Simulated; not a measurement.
**CsTiF3: relaxing a made-up structure**

It takes space group Pm-3m (No. 221, cubic). The conventional cell has a = 4.321 Å, b = 4.321 Å, c = 4.321 Å, α = 90.00°, β = 90.00°, γ = 90.00°. Cs has 12 F at 3.05 to 3.06 Å nearest. Nearest to Ti lie 6 F at 2.16 Å. Nearest to F lie 2 Ti at 2.16 Å and 4 Cs at 3.05 to 3.06 Å. Farther neighbours and most contacts between anions are not listed. That group holds within 0.01 Å; judged at 0.001 Å it is R3m (No. 160).

```xyz
5
Lattice="3.0555 1.7641 2.4940 -3.0555 1.7641 2.4940 0.0000 -3.5281 2.4940" Properties=species:S:1:pos:R:3 pbc="T T T"
Cs    0.0000    0.0000    0.1035
Ti    0.0000    0.0000    3.8474
F    -1.5272   -0.8818    2.5996
F     0.0000    1.7635    2.5996
F     1.5272   -0.8818    2.5996
```

| Property | Result |
| --- | --- |
| method | DFT, PBE, plane-wave PAW, files of the set soft_1, scalar-relativistic, no spin, cell and ions relaxed at zero pressure; PAW set soft_1 (and 1 further level or step) |
| program | unnamed code |
| settings of one run | cutoff 420 eV, 6×6×6 k-mesh, Fermi-Dirac occupations, smearing width 0.05 eV, PAW set soft 1 |
| cost | 2 runs, 29 s in all on 4 threads of Arm Neoverse V1, shared host (the runs of this entry) |
| notes | This run has no spin polarisation, although Ti can carry a moment. Bands cross the Fermi level, so it is a metal or semimetal at this level. Spin-orbit coupling is left out, which can matter for elements this heavy. The runs have no spin, and magnetism wasn’t tested. |
| space group, relaxed | Pm-3m |
| conventional cell | a = 4.321, b = 4.321, c = 4.321 Å; α = 90.0°, β = 90.0°, γ = 90.0° |
| volume per atom | 16.13 Å³ (guess 19.30) |

CsTiF3 relaxes to Pm-3m with a = 4.321, b = 4.321 and c = 4.321 Å. The guessed volume was 20 % too large.

[Logs are printed without paths, hosts, clocks, repeated set-up lines and the standing remarks that a program may print on its own settings, such as how far it seeks lower states.]

[Hosts, paths, dates, database ids (printed as entryN), source tags and the programs' standing remarks are cut or masked in the printed files.]
